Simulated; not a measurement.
# CaO (Fm-3m):B_Ca (+1), local modes and isotope shifts

Which modes are local to B_Ca in CaO (Fm-3m), and how do they shift with mass?

Method: plane-wave PAW DFT, PBE; finite-displacement force constants among the atoms nearest to a defect, the others at rest; PAW set soft_1.

## Step 1: Set-up

The cell holds 64 atoms: 31 Ca, 32 O and 1 B. Cell: a = 9.660 Å, b = 9.660 Å, c = 9.660 Å, α = 90.0°, β = 90.0°, γ = 90.0°. It derives from CaO (space group Fm-3m). Nearest the centre at fractional (0.500, 0.500, 0.500): B57 at 1.11 Å, O61 at 1.87 Å, O31 at 1.87 Å, O46 at 1.87 Å, O62 at 2.66 Å, O63 at 2.66 Å, O53 at 2.67 Å, Ca60 at 3.32 Å. The cell carries charge +1.

The cell's shortest repeat is 9.7 Å.

## Step 2: Vibrational modes, charge +1

Displacing only the atoms next to the defect is far cheaper than the whole cell and serves for modes that stay there; each atom costs up to six self-consistent solves.

The 7 atoms nearest to the defect's light atom are displaced in turn, the others stay at rest.

File phon.qp1/input.yaml:

```yaml
crystal:
  lattice:
    - [9.66042113, 0.0, 0.0]
    - [0.0, 9.66042113, 0.0]
    - [0.0, 0.0, 9.66042113]
  atoms:
    - { symbol: Ca, position: [-0.00175651213, -0.00185088112, 0.00155513099] }
    - { symbol: Ca, position: [-0.00072543765, 0.25138370059, 0.24909712026] }
    - { symbol: Ca, position: [0.25148643337, -0.00081988268, 0.24910010838] }
    - { symbol: Ca, position: [0.24804786505, 0.24794929999, 0.00137251449] }
    - { symbol: O, position: [0.00112390167, 0.00103928985, 0.25017141426] }
    - { symbol: O, position: [-0.00040009546, 0.25081643338, 0.00019896762] }
    - { symbol: O, position: [0.25090181706, -0.00048366932, 0.00020313051] }
    - { symbol: O, position: [0.25128231313, 0.25120265576, 0.25345685253] }
    - { symbol: Ca, position: [-0.00355374917, -0.00364916042, 0.49835305746] }
    - { symbol: Ca, position: [-0.00157368206, 0.24794888012, 0.7517554903] }
    - { symbol: Ca, position: [0.24805145857, -0.00165535935, 0.75174997236] }
    - { symbol: Ca, position: [0.23913197933, 0.23904870113, 0.49951296839] }
    - { symbol: O, position: [-0.00040500721, -0.00048462802, 0.74889212359] }
    - { symbol: O, position: [0.00250788443, 0.25333700819, 0.50054724374] }
    - { symbol: O, position: [0.25343252676, 0.00242777293, 0.50054437744] }
    - { symbol: O, position: [0.24969951217, 0.24962458604, 0.75009732855] }
    - { symbol: Ca, position: [-0.00356295391, 0.50135163124, 0.0033573527] }
    - { symbol: Ca, position: [0.00124209218, 0.74878813648, 0.25092015446] }
    - { symbol: Ca, position: [0.25993087237, 0.49913174183, 0.24673449838] }
    - { symbol: Ca, position: [0.25148111392, 0.75061044915, 0.00052124045] }
    - { symbol: O, position: [0.00969252582, 0.50006511686, 0.24976752776] }
    - { symbol: O, position: [0.00112526032, 0.749529747, -0.00132862571] }
    - { symbol: O, position: [0.25343209586, 0.49916566984, -0.0027082097] }
    - { symbol: O, position: [0.25340181778, 0.74674175681, 0.25297802471] }
    - { symbol: Ca, position: [-0.00057099895, 0.50236234068, 0.49733926589] }
    - { symbol: Ca, position: [-0.00072321037, 0.75061064623, 0.74831886415] }
    - { symbol: Ca, position: [0.23912388563, 0.50019058545, 0.76067454149] }
    - { symbol: Ca, position: [0.25993450333, 0.75296474883, 0.50057872119] }
    - { symbol: O, position: [0.0025047686, 0.49916374186, 0.74636407414] }
    - { symbol: O, position: [0.00969776679, 0.74994368236, 0.49964399459] }
    - { symbol: O, position: [0.30766550483, 0.48620090081, 0.51352531475] }
    - { symbol: O, position: [0.25128056021, 0.74627226666, 0.74851644598] }
    - { symbol: Ca, position: [0.50144709866, -0.00365161125, 0.00335776489] }
    - { symbol: Ca, position: [0.49922091762, 0.25985315179, 0.24675119226] }
    - { symbol: Ca, position: [0.74887516968, 0.00114281734, 0.25092413038] }
    - { symbol: Ca, position: [0.75069945971, 0.25138296382, 0.00052539096] }
    - { symbol: O, position: [0.50015515635, 0.00962134033, 0.24976823086] }
    - { symbol: O, position: [0.49924794531, 0.25333761, -0.0027105121] }
    - { symbol: O, position: [0.74962623121, 0.00104050705, -0.00132858294] }
    - { symbol: O, position: [0.7468213817, 0.25332214012, 0.25297684068] }
    - { symbol: Ca, position: [0.50245481145, -0.00066254208, 0.49734302564] }
    - { symbol: Ca, position: [0.50028970768, 0.23904458367, 0.7606691759] }
    - { symbol: Ca, position: [0.75069802703, -0.0008235232, 0.74831389317] }
    - { symbol: Ca, position: [0.75305782044, 0.25984785151, 0.5005755436] }
    - { symbol: O, position: [0.49925138251, 0.00242758279, 0.74636327708] }
    - { symbol: O, position: [0.48627977338, 0.30758523989, 0.51352545851] }
    - { symbol: O, position: [0.75003078314, 0.00962144231, 0.49964133239] }
    - { symbol: O, position: [0.74634359111, 0.25120109981, 0.74851558114] }
    - { symbol: Ca, position: [0.50246151225, 0.50236365615, 0.00037129247] }
    - { symbol: Ca, position: [0.50132575181, 0.74319132182, 0.25650751532] }
    - { symbol: Ca, position: [0.74330036914, 0.50123614417, 0.25650006878] }
    - { symbol: Ca, position: [0.74887694482, 0.74878644643, -0.00144467268] }
    - { symbol: O, position: [0.50279007292, 0.50270340421, 0.22411682037] }
    - { symbol: O, position: [0.50015201873, 0.74994414261, -0.00989954849] }
    - { symbol: O, position: [0.75003078362, 0.50006506604, -0.0098943892] }
    - { symbol: O, position: [0.75017342517, 0.75009109298, 0.24962316127] }
    - { symbol: B, position: [0.43352653577, 0.43344847882, 0.56627746449] }
    - { symbol: Ca, position: [0.49921897813, 0.75296067301, 0.73986124358] }
    - { symbol: Ca, position: [0.75305915084, 0.49912991114, 0.73986210826] }
    - { symbol: Ca, position: [0.74329202501, 0.74319213881, 0.49847308954] }
    - { symbol: O, position: [0.48628014018, 0.48620267943, 0.69213792154] }
    - { symbol: O, position: [0.50278940252, 0.77559325033, 0.49700990961] }
    - { symbol: O, position: [0.77568341295, 0.50270374747, 0.49700760094] }
    - { symbol: O, position: [0.74681848286, 0.74673903582, 0.74639519139] }
  host:
    repeats: [2, 2, 2]
    atoms:
      - { symbol: Ca, position: [0.0, 0.0, 0.0] }
      - { symbol: Ca, position: [0.0, 0.5, 0.5] }
      # ... 6 more atoms of the perfect host
total_charge: 1
basis:
  ecutwfc: 420
  xc_grid: 2
hamiltonian:
  xc: pbe
  pseudopotentials: { kind: paw, paw: { folder: soft_1 } }
kpoints:
  mp_grid: { grid: [1, 1, 1] }
scf:
  occupations: { method: fermi_dirac, width: 0.01 }
  max_iter: 100
output: {}
checkpoint:
  read: "../qp1.relax_smeared.run"
  write: "../phon.qp1.run"
  compress: false
  write_wavefunctions: false
  write_every: 100000
phonons:
  supercell: [1, 1, 1]
  displaced_sites: [11, 26, 30, 41, 45, 56, 60]
```

On the command line:

```bash
$ dft run input.yaml --threads 4 --pin off --max-ram 7536MiB --backend cpu --events-out ev --progress --plain --runs-dir out
```

Numbers of over 12 decimals in the logs are rounded to 6 here.

The program printed:

```text
[... repeated set-up lines and file paths are left out, and long positions are rounded to six places ...]
Warning: the atoms were moved onto the symmetric positions of the space group found under crystal.symmetry.tolerance 1.0e-5 (fractional; [...]
Warning: at least one further symmetry operation maps every atom of the structure, as the run holds it, onto an atom to within 2.16e-5 (fractional), and is not used: no operation is sought that the atoms, as the run holds them, miss by more than 2.00e-5, [...]
Warning: checkpoint.read: the run can stay near the saved state's solution: 41 site(s) moved relative to the saved geometry (max |Δs| = 5.189e-6 fractional); [...]
Engine: dft, aarch64-unknown-linux-gnu
Pseudopotentials: kind: paw
Pseudopotential: Ca, paw, valence charge 10, recommended cutoff 420 eV (normal), soft_1/Ca.paw
Pseudopotential: O, paw, valence charge 6, recommended cutoff 420 eV (normal), soft_1/O.paw
Pseudopotential: B, paw, valence charge 3, recommended cutoff 420 eV (normal), soft_1/B.paw
Functional definition: PBE
  parameter kappa = 0.804
  parameter beta = 0.066725
  exchange = pbe_x(kappa = kappa, mu = beta*pi^2/3)
  correlation = pbe_c(beta = beta)
Crystal: 64 atoms, lattice volume = 901.547 Å³
Basis set: ecut = 420 eV, 17557 PW (Γ), exchange–correlation on 144×144×144 points (8 copies of the dense FFT grid, shifted against one another)
Bands: 316, of which v1, the nominal top of the filled ones, is band 252 counted from 1 (251 counted from 0)
Symmetry: 2 space group operations
k-points: 1
Non-local potential: Ca, projectors of the file, l = 0: 3, l = 1: 2, l = 2: 2
Non-local potential: O, projectors of the file, l = 0: 2, l = 1: 2, l = 2: 1
Non-local potential: B, projectors of the file, l = 0: 2, l = 1: 2, l = 2: 1
PAW form: soft (Blöchl's): semilocal exchange-correlation on the pseudo side does not see the compensation charge
PAW one-centre angular grid: Ca, 110 points (default); XC on 64 Gauss nodes
PAW one-centre angular grid: O, 110 points (default); XC on 64 Gauss nodes
PAW one-centre angular grid: B, 110 points (default); XC on 64 Gauss nodes
Initial density: read from a saved state, or passed on in memory by an earlier SCF of this step, an earlier step, the calling program or the single point that the run made first, carried with its atoms to this geometry
Initial wavefunctions: pseudopotential atomic-orbital guess
Functional: x = pbe(κ = 0.804, μ = 0.219515), c = pbe(β = 0.066725)
iter 1 solved again at ethr=1.54e-7 eV; its pass at ethr=3.10e-3 eV (dr2=7.78e-4 eV) is discarded
SCF iter   1: F=—  HF=-74750.679446 eV  |F-HF|=—  |Δ(HF+E_count)|=         —  Δρ=1.88e-5  dr2=1.52e-6  ethr=1.54e-7  ⟨swp⟩=14.0  Hψ=2923  notcnv=0  defer=4
preconditioner: auto → Resta (q_TF=auto, 2.476 Å⁻¹)  ε∞=3.4  [insulator: Δε(μ)=3.711 eV  Ē_g=16.931 eV  σ=0.010 eV  W_gap=1.00  n_scr=250 (ndim 8)  ℏωp=26.0 eV  f_vac=0.005  D(μ)=0.00/eV (n_scr^D=0)  ε∞_Penn≈3.4]
SCF iter   2: F=—  HF=-74750.679858 eV  |F-HF|=—  |Δ(HF+E_count)|=   4.12e-4  Δρ=1.60e-5  dr2=1.61e-6  ethr=3.01e-10  ⟨swp⟩=3.0  Hψ=701  notcnv=0  defer=4
SCF iter   3: F=—  HF=-74750.679858 eV  |F-HF|=—  |Δ(HF+E_count)|=   1.99e-7  Δρ=6.93e-6  dr2=2.24e-7  ethr=3.01e-10  ⟨swp⟩=2.0  Hψ=348  notcnv=0  defer=4
SCF iter   4: F=—  HF=-74750.679858 eV  |F-HF|=—  |Δ(HF+E_count)|=   4.97e-8  Δρ=4.45e-6  dr2=8.18e-8  ethr=4.45e-11  ⟨swp⟩=2.0  Hψ=348  notcnv=0  defer=4
SCF iter   5: F=—  HF=-74750.679858 eV  |F-HF|=—  |Δ(HF+E_count)|=   7.41e-8  Δρ=6.07e-7  dr2=1.67e-9  ethr=1.62e-11  ⟨swp⟩=3.0  Hψ=496  notcnv=0  defer=4
SCF iter   6: F=—  HF=-74750.679858 eV  |F-HF|=—  |Δ(HF+E_count)|=   1.35e-9  Δρ=3.94e-7  dr2=8.84e-10  ethr=1.00e-12  ⟨swp⟩=2.0  Hψ=383  notcnv=0  defer=4
SCF iter   7: F=—  HF=-74750.679858 eV  |F-HF|=—  |Δ(HF+E_count)|=  1.89e-10  Δρ=3.23e-7  dr2=4.61e-10  ethr=1.00e-12  ⟨swp⟩=1.0  Hψ=256  notcnv=0  defer=4
[...]
SCF 8 converged in 10 iterations: F = -74750.679768 eV  dr2 = 2.09e-12
[...]
SCF 9 converged in 10 iterations: F = -74750.679751 eV  dr2 = 5.39e-13
[...]
SCF 10 converged in 9 iterations: F = -74750.679826 eV  dr2 = 4.11e-12
[...]
SCF 11 converged in 10 iterations: F = -74750.679820 eV  dr2 = 1.47e-12
[...]
SCF 12 converged in 10 iterations: F = -74750.679788 eV  dr2 = 2.13e-12
[...]
SCF 13 converged in 10 iterations: F = -74750.679793 eV  dr2 = 5.78e-13
[...]
SCF 14 converged in 9 iterations: F = -74750.679818 eV  dr2 = 4.78e-12
[...]
SCF 21 converged in 10 iterations: F = -74750.679795 eV  dr2 = 6.65e-13
[...]
SCF 22 converged in 9 iterations: F = -74750.679826 eV  dr2 = 4.16e-12
[...]
SCF 23 converged in 10 iterations: F = -74750.679820 eV  dr2 = 1.92e-12
[...]
SCF 24 converged in 9 iterations: F = -74750.679820 eV  dr2 = 4.03e-12
[...]
SCF 25 converged in 10 iterations: F = -74750.679826 eV  dr2 = 1.32e-12
SCF converged after 10 iterations
Free energy (F): -74750.679858 eV
Harris-Foulkes:  -74750.679858 eV  (|F-HF|=2.91e-11)
Internal energy: -74750.679858 eV  (E = F + TS)
E sigma→0 (E₀):  -74750.679858 eV
Fermi energy:    9.249170 eV
--- Per-component energies (eV) ---
  E_band       = -3322.812272
  E_kinetic    = 13386.259837
  E_local      = -28975.630216  (includes V_loc(G=0)·N_el)
  E_nonlocal   = 4474.843080
  E_hartree    = 9681.204267
  E_xc         = -6344.758524
  E_vxc        = -7958.186807  (∫ρ·V_xc dr)
  E_paw        = -32101.025473  (= ΣΔE_a)
  E_vpaw       = -3612.530838  (= ΣTr[D̂ρ^β])
  E_aug_tail   = 0.024126  (compensation charges beyond the density's cutoff)
  E_ewald      = -34871.596955
  E_smearing   = -0.000000  (= −TS)
  E_closure    = 0.000000  (closes the sum)
  E_deformation_potential = 18.573824  (in the stress; not in F)
  Σ components = -74750.679858   (vs F -74750.679858, Δ=0.00e0)
--- Forces (eV/Å), atoms counted from 1 ---
  atom   1  Ca    -0.00035851    -0.00011562     0.00035851
  atom   2  Ca     0.00036653    -0.00004174    -0.00032848
  [... 28 atoms left out ...]
  atom  31  O     -0.00156795     0.00128010    -0.00137286
  [... 14 atoms left out ...]
  atom  46  O      0.00117880    -0.00096165    -0.00117880
  [... 3 atoms left out ...]
  atom  50  Ca     0.00060190    -0.00066891     0.00121380
  atom  51  Ca    -0.00128733     0.00036731     0.00128733
  [... 1 atom left out ...]
  atom  53  O     -0.00007613    -0.00003436    -0.00000839
  [... 3 atoms left out ...]
  atom  57  B      0.00399519     0.00328935    -0.00399519
  [... 2 atoms left out ...]
  atom  60  Ca    -0.00121380    -0.00066891    -0.00060190
  atom  61  O      0.00137286     0.00128010     0.00156795
  atom  62  O      0.00000672    -0.00017997    -0.00000672
  atom  63  O      0.00000839    -0.00003436     0.00007613
  [... 1 atom left out ...]
  max |Σ_I F_I| component: 3.12e-5 eV/Å
--- Band table (eV) ---
  k-point 0: bands = ["-30.4493", "-30.4330", "-30.4329", "-30.4109", [... 308 left out ...] "15.0086", "15.0370", "15.0371", "15.0558"]
--- Phonons: 24 displaced members + reference (amplitude 0.0025 Å, Σ member SCF iterations 232) ---
  symmetry images taken by strict's conditions (phonons.symmetry_images: auto; settled by no image being taken that strict refuses)
  force constants formed among 7 of 64 sites (Ca 11, Ca 26, O 30, Ca 41, O 45, B 56, O 60); the other 57 at rest. The modes move the named sites alone.
  the frequencies, the zero-point energy and the sums are of the block with the acoustic sum rule laid on its rows. Row sums over every site: 3.5e-4 eV/Å² at the most
  transpose residual: 2.0e-4 eV/Å²
  largest component of a force at the reference: 4.0e-3 eV/Å on a named site, 1.5e-3 eV/Å on a site at rest
  frequencies among the named sites at Γ of the cell (cm⁻¹): 167.16 167.17 200.33 216.06 216.08 234.57 245.23 254.44 259.10 259.10 271.29 271.29 277.78 277.79 307.32 546.78 546.79 731.49 826.42 1109.41 1109.46
  unstable modes among the named sites: 0
  frequencies as built, with no sum rule (cm⁻¹): 167.16 167.17 200.32 216.05 216.07 234.57 245.23 254.44 259.10 259.10 271.29 271.29 277.77 277.79 307.32 546.77 546.79 731.49 826.42 1109.41 1109.46
  zero-point energy: 0.526628 eV/cell   skipped modes (ω ≤ 0): 0
  not written: the harmonic force-constant file, the file of eigenvectors (these modes' are written with the force constants), the density of states and the dispersion, which are of every site
```

Run time: 4.2 min. Hardware: 4 threads of Arm Neoverse V1, shared host; peak memory 1.2 GiB; 16 min of CPU time.

Frequencies (cm⁻¹): 167, 167, 200, 216, 216, 235, 245, 254, 259, 259, 271, 271, 278, 278, 307, 547, 547, 731, 826, 1109, 1109.

The highest modes, neighbours within 0.3 cm⁻¹ together, with the atoms that hold the largest share of the mass-weighted motion:

| mode (cm⁻¹) | modes | mostly on | share |
| --- | --- | --- | --- |
| 1109 | 2 | B57 | 0.77 |
| 826 | 1 | 3 O atoms | 0.97 |
| 731 | 1 | B57 | 0.78 |
| 547 | 2 | 3 O atoms | 0.94 |
| 307 | 1 | 3 Ca atoms | 0.77 |
| 278 | 2 | 3 O atoms | 0.85 |
| 271 | 2 | 3 Ca atoms | 0.81 |

Displacements in the mode at 1109 cm⁻¹ (one member of the set), the longest set to 1:

| atom | x | y | z |
| --- | --- | --- | --- |
| B57 | -0.71 | 0.00 | -0.71 |
| O31 | 0.26 | -0.10 | 0.15 |
| O61 | 0.15 | 0.10 | 0.26 |
| O46 | 0.05 | 0.00 | 0.05 |

The same force constants with one atom's mass changed (harmonic; one of equivalent atoms and modes; a selection: the three modes with most weight on each atom were tried, and rows pass where the shift fits the atom's share).

| atom | mass (u) | new mass (u) | mode (cm⁻¹) | with the new mass (cm⁻¹) | old over new |
| --- | --- | --- | --- | --- | --- |
| B57 | 10.810 | 10.013 | 1110 | 1143 | 0.971 |
| B57 | 10.810 | 10.013 | 732 | 753 | 0.971 |
| O31 | 15.999 | 17.999 | 826 | 811 | 1.018 |
| O31 | 15.999 | 17.999 | 547 | 535 | 1.023 |

## Step 3: What came out

| Quantity | Value |
| --- | --- |
| atoms displaced | 7 |
| highest modes | 1109 (2 modes), 826, 731, 547 (2 modes) cm⁻¹ |
| highest mode lies on | B57, share 0.77 |

**Reading.** The highest mode among the displaced atoms lies at 1109 cm⁻¹, with a share of 0.77 on B57. More than 3 % above the host's highest zone-centre mode (537 cm⁻¹, from a linear-response run of the host's unit cell, which may be at another functional or a lower cutoff, so it is good to some per cent) lie 1109 cm⁻¹ (2 modes, B57), 826 cm⁻¹ (3 O atoms), 731 cm⁻¹ (B57). A mode above the host's spectrum can't spread into the crystal, and holding atoms can only lower the highest mode, so that one is local unless the host has higher modes off the zone centre. In the relaxed cell the nearest neighbours of B57 are O31 at 1.41 Å, O61 at 1.41 Å and O46 at 1.41 Å. Limits: harmonic modes at zero temperature, the far atoms held, one cell of 64 atoms sampled at the zone centre, and PBE's own bond lengths, which move frequencies by a few per cent.

[Logs are printed without paths, hosts, clocks, repeated set-up lines and the standing remarks that a program may print on its own settings, such as how far it seeks lower states.]

[Hosts, paths, dates, database ids (printed as entryN), source tags and the programs' standing remarks are cut or masked in the printed files.]

[For some hosts the program warned that the k-mesh of the response run may be too coarse for force constants and the static dielectric constant; such warnings are not shown here.]
